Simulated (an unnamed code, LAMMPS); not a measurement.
# Amorphous Hg33S25Se8 (66 atoms): a short ab initio trajectory, part 3 of 3

Wanted: a short trajectory of amorphous Hg33S25Se8 (66 atoms) with its pair distributions.

unnamed code; Kohn-Sham DFT, LDA, PAW (set soft_2), plane waves.

The cell: 33 Hg, 25 S and 8 Se. The quench rate of 30 K/ps is many orders above laboratory rates. The starting topology of bonds comes from the classical model. Only the Γ point is sampled, in a cell whose shortest periodic width is 12 Å. Spin–orbit coupling is left out.

So far. Step 3 (Dynamics started at 600 K): Over the second half of 94 fs the temperature averages 809 K with swings of 43 K r.m.s. The conserved energy stays within 0.26 meV/atom, peak to peak. From first frame to last S has the largest mean square displacement, 0.27 Å² at the end; the farthest move is 0.88 Å. The mean temperature of 809 K lies well off the 600 K of the input, so the thermostat hasn't yet brought the run to equilibrium.

## (5) Single point at the last frame (continued)

Density of states as counts of states in windows of 1 eV (from the Fermi level), total and the larger projections:

| from (eV) | to (eV) | total | Hg d | S p | Hg s | Se p |
| --- | --- | --- | --- | --- | --- | --- |
| -10 | -9 | 0.0 | 0.0 | 0.0 | 0.0 | 0.0 |
| -9 | -8 | 13.8 | 9.8 | 3.1 | 0.6 | 0.1 |
| -8 | -7 | 125.8 | 106.6 | 10.9 | 3.3 | 3.7 |
| -7 | -6 | 190.3 | 179.1 | 4.6 | 2.2 | 1.7 |
| -6 | -5 | 25.2 | 8.4 | 6.5 | 7.0 | 1.9 |
| -5 | -4 | 33.1 | 6.5 | 10.8 | 9.9 | 3.6 |
| -4 | -3 | 28.3 | 3.2 | 14.4 | 4.0 | 4.7 |
| -3 | -2 | 40.5 | 3.9 | 22.7 | 2.1 | 9.2 |
| -2 | -1 | 48.2 | 4.2 | 30.5 | 1.8 | 9.1 |
| -1 | 0 | 22.4 | 1.4 | 14.1 | 2.0 | 3.4 |
| 0 | 1 | 20.9 | 0.6 | 7.8 | 6.8 | 2.8 |
| 1 | 2 | 27.2 | 0.5 | 8.6 | 9.9 | 3.2 |
| 2 | 3 | 19.3 | 0.3 | 5.1 | 6.2 | 1.7 |
| 3 | 4 | 26.2 | 0.2 | 2.1 | 1.8 | 0.6 |
| 4 | 5 | 35.1 | 0.2 | 1.8 | 1.2 | 0.5 |

The curve was stored every 0.100 eV, coarse against its broadening of 0.08 eV, so these counts are rough.

Between -26 and -10 eV lie 66 more states.

The stored curve holds about 594 of the 938 electrons; the rest, give or take the few that broadening carries across the Fermi level, lie in deeper levels below its range.

The levels nearest the highest filled one (over half full), pooled over k-points and spins:

```
level less the highest filled one (eV)  occupation
                                -0.621           2
                                -0.511           2
                                -0.486           2
                                -0.333        2.00
                                -0.254        1.99
                                     0        1.33
                                0.0972       0.446
                                 0.147        0.19
                                 0.234       0.036
                                 0.395       0.001
                                 0.486           0
                                 0.637           0
```

Valence density in the bc plane at fractional x = 0.539, with atoms of Hg and S and Se within 0.2 Å of it. It is the smooth field of the valence electrons, not physical close to the nuclei.

Values in e/Å³, 13 rows by 16 columns, each cell a mean:
```
 0  1  2  0  0  0  0  0  0  0  0  0  5  8  1  0
 0  2 14  1  0  0  0  0  0  0  0  0  0  1  0  0
 0  0  1  0  0  0  0  1  1  0  0  0  0  1  1  0
 0  0  0  0  0  0  1 11  6  0  0  0  0  0  0  0
 0  0  0  0  0  0  0  2  1  0  0  0  0  0  1  1
 0  0  0  0  0  0  0  1  0  0  0  0  0  0  0  0
 0  0  0  0  0  0  0  1  1  4  5  0  0  0  0  0
 0  0  0  0  0  2  1  0  0  6  8  1  0  0  0  0
 0  0  0  0  1  7  3  0  0  0  0  0  0  0  0  0
 1  0  0  0  1  1  0  0  0  0  0  0  0  0  0  1
 1  0  0  0 10  7  0  0  0  0  0  0  0  0  0  1
 0  0  0  0  3  2  0  0  0  0  0  0  0  0  0  0
 0  0  0  0  0  0  0  0  0  0  0  0  3  5  1  0
```
Columns run along b (12.0 Å), rows up along c (12.0 Å). Atoms in or near the plane, at fractional coordinates: Hg at (0.62, 0.44), Hg at (0.82, 0.98), Hg at (0.48, 0.72), S at (0.99, 0.21), Se at (0.30, 0.16), Se at (0.14, 0.89).

Electrostatic potential energy in the bc plane at fractional x = 0.539, with atoms of Hg and S and Se within 0.2 Å of it. With pseudopotentials it is smooth inside the atoms' cores, unlike the true potential.

Ten even steps from '0' (-36 eV) to '9' (13 eV), each cell a mean:
```
9998778999999999999999998500004899
9975555799999999999999999731026999
9965775589999999999999999987778999
9975555699999999999999999998767899
9998778999999987678999999998645799
9999999999999841014899999999767899
9999999999999710001699999999988888
8999999999999830003799999999987557
8999999999999986567999999999986446
9999999999999998899999999999998778
9999999999999977789998999999999999
9999999999999865688643479999999999
9999999999999887887200027999999999
8889999999866789987100027999999998
7788999997310379998521258999999998
8889999986000058999988899999999998
8899999997311379999999999999999998
3589999998766899999999999999999853
2169999875557899999999999999999622
1279999756765899999999999999999731
6799999756655899999999888999999976
9999999975567999999999888999999999
9999999999999999999999999865468999
9999999999999999999999999610015899
```
Columns run along b (12.0 Å; values clipped at the 3rd and 97th percentile), rows up along c (12.0 Å). Atoms in or near the plane, at fractional coordinates: Hg at (0.62, 0.44), Hg at (0.82, 0.98), Hg at (0.48, 0.72), S at (0.99, 0.21), Se at (0.30, 0.16), Se at (0.14, 0.89).

Within 0.4 eV of the Fermi level the largest share is S p (55 % of the projected weight).

Local excerpt of 10 atoms (numbers count through the whole input) about S44, which has 6 bonded neighbours where the commonest count for S is 3; x, y, z are measured from there.

```csv
atom,x,y,z,distance (Å),bonds,Fx,Fy,Fz (eV/Å)
S44,0.00,0.00,0.00,0.00,6,0.07,-0.05,0.05
Hg30,0.59,1.46,-2.12,2.64,3,0.37,-0.70,0.33
Hg8,-1.99,1.60,0.93,2.72,5,1.16,-0.43,1.06
Hg18,2.23,-1.58,0.20,2.74,4,-0.26,0.29,0.61
Hg13,-1.81,-1.63,-1.30,2.76,3,0.03,0.06,0.47
Hg31,1.10,1.01,2.50,2.91,4,0.62,-0.37,-0.64
Hg9,-1.41,-1.74,2.13,3.09,4,-0.51,-0.35,0.18
S42,-0.99,3.25,-2.25,4.07,3,0.41,-0.19,1.25
S43,-3.67,1.92,-0.67,4.20,3,-0.20,0.27,-1.31
S55,-3.36,0.00,2.52,4.20,4,0.33,0.42,0.59
```

The column of bonds counts only the pairs Hg-S within 3.15 Å, Hg-Se within 3.35 Å, S-S within 2.37 Å; other neighbours, such as metal atoms beside each other in a compound, aren't counted, and periodic images can show an atom twice.

## (6) Summary of results

| Item | Value |
| --- | --- |
| mean temperature, second half | 809.2 K |
| temperature swing, second half | 42.67 K |
| mean pressure, second half | -1.008 GPa |
| slope of the conserved energy against time, by least squares | -1.003 meV/atom/ps |
| free energy per atom | -7742.9219 eV/atom |
| pressure | -0.926 GPa |
| r.m.s. force component | 0.6016 eV/Å |
| wall time of the 2 DFT runs | 18 min |

Over the second half of 94 fs the temperature averages 809 K with swings of 43 K r.m.s. The conserved energy stays within 0.26 meV/atom, peak to peak. The mean temperature of 809 K lies well off the 600 K of the input, so the thermostat hasn't yet brought the run to equilibrium. The count of bonds goes from 130 in the first frame to 123 in the last, by one set of cutoffs: 9 pairs passed out of them and 2 came within. The run spans 0.09 ps, too short for its means to be equilibrium values. Counting bonds as in the table, 55 % of Hg atoms have 4, 56 % of S atoms have 3 and 38 % of Se atoms have 4 and as many 5 bonded neighbours. Counting bands leaves a spacing of only 0.097 eV (at Γ alone), which the smearing bridges: 3 levels are partly filled by over 2 %, so a gap, if any, is small at this level.

Caveats: The starting topology of bonds comes from the classical model; in DFT 9 of its 130 bonded pairs passed out of the cutoffs and 2 came within them. The pressure of a single frame lacks the kinetic term, about 0.42 GPa here.

Wall times in the study that this comes from, which may hold more runs than are used here (Hg33Se8S25, 66 atoms), on shared hosts:

| program | run | level | k-mesh | cutoff | hardware | wall time |
| --- | --- | --- | --- | --- | --- | --- |
| unnamed code | dynamics of 47 steps | LDA | 1×1×1 | 420 eV | 4 threads of Arm Neoverse V2 | 17 min |
| unnamed code | SCF and DOS | LDA | 1×1×1 | 420 eV | 4 threads of Arm Neoverse V2 | 54 s |

[Logs are printed without paths, hosts, clocks, repeated set-up lines and the standing remarks that a program may print on its own settings, such as how far it seeks lower states.]

[Hosts, paths, dates, database ids (printed as entryN), source tags and the programs' standing remarks are cut or masked in the printed files.]
